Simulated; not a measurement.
# 2H-NbS2 under blue phosphorene, AB: dipole of the cell against applied field, fitted and tested on a withheld row

System: 2H-NbS2 under blue phosphorene, AB, 2 S, 1 Nb and 2 P in the cell. Cell as run: a = 3.291, b = 3.291, c = 25.082 Å, angles 90.0, 90.0, 120.0°, 5 atoms. From the study “Stack of 2H-NbS2 under blue phosphorene, shifted by a third of the diagonal in a perpendicular field”.

Method: plane-wave DFT, PBE-D3(BJ), built-in PAW; response to a field along the normal, atoms held. The program's warnings: xc potential rough in thin density. There is no gap over 0.03 eV, with or without the field. The first relaxation ran with spin and lost its moment, and the later runs have none; other magnetic states were not tried. Spin-orbit coupling is left out.

Results; the value marked ? is withheld:

| applied field (V/Å) | dipole of the cell (e·Å) |
| --- | --- |
| -0.3 | -0.1136 |
| -0.1 | ? |
| 0 | 0.0312 |
| 0.1 | 0.0794 |
| 0.5 | 0.2726 |

Choose a law, fit it, and give the withheld dipole of the cell (applied field = -0.1 V/Å).

**Law.** In a weak field the induced dipole is proportional to the field, so the points should lie on a straight line whose intercept is the permanent dipole. In symbols, p = c0 + c1 F, with dipole of the cell in e·Å.

**Fit.** Least squares on 4 rows: the means are 0.075 for F and 0.0674 for the value; the sums about the means are Sxx = 0.3275 and Sxy = 0.1581. So c1 = Sxy/Sxx = 0.482748 and c0 = 0.0674 − c1 × 0.075 = 0.031194.

| applied field (V/Å) | computed | fit | computed − fit |
| --- | --- | --- | --- |
| -0.3 | -0.1136 | -0.11363 | 0.00003 |
| 0 | 0.0312 | 0.03119 | 0.00001 |
| 0.1 | 0.0794 | 0.07947 | -0.00007 |
| 0.5 | 0.2726 | 0.27257 | 0.00003 |

The slope, 0.483 e Å²/V, is the response of the cell; times 14.40 eV Å it is a polarisability volume α of 6.95 Å³. Over the cell's area of 9.378 Å², 4πα/A = 9.31 Å, which in a slab model is d (1 − 1/ε).

**Prediction.** At applied field = -0.1 V/Å the law predicts -0.01708 e·Å. The computed value is -0.0170 e·Å, 0.00008 above the prediction. The row lies between fitted rows, so this is an interpolation. The miss is 2 times the rms residual of the fit, 0.00004.

Measured cost of this study's runs, whether or not they are used above (PBE-D3(BJ), NbP2S2, 5 atoms, k-mesh 18×18×1, cutoff 420 eV), all on 4 threads of Arm Neoverse V1, shared host:

| run | runs | wall time |
| --- | --- | --- |
| SCF, bands and DOS | 2 | 21 s each |
| SCF and bands | 3 | 10 to 11 s each |

[Hosts, paths, dates, database ids (printed as entryN), source tags and the programs' standing remarks are cut or masked in the printed files.]

[Maps of the electrostatic potential energy from the program leave out the sawtooth potential of an applied field or a dipole correction, so their vacuum need not be flat; planar profiles and work functions include it.]
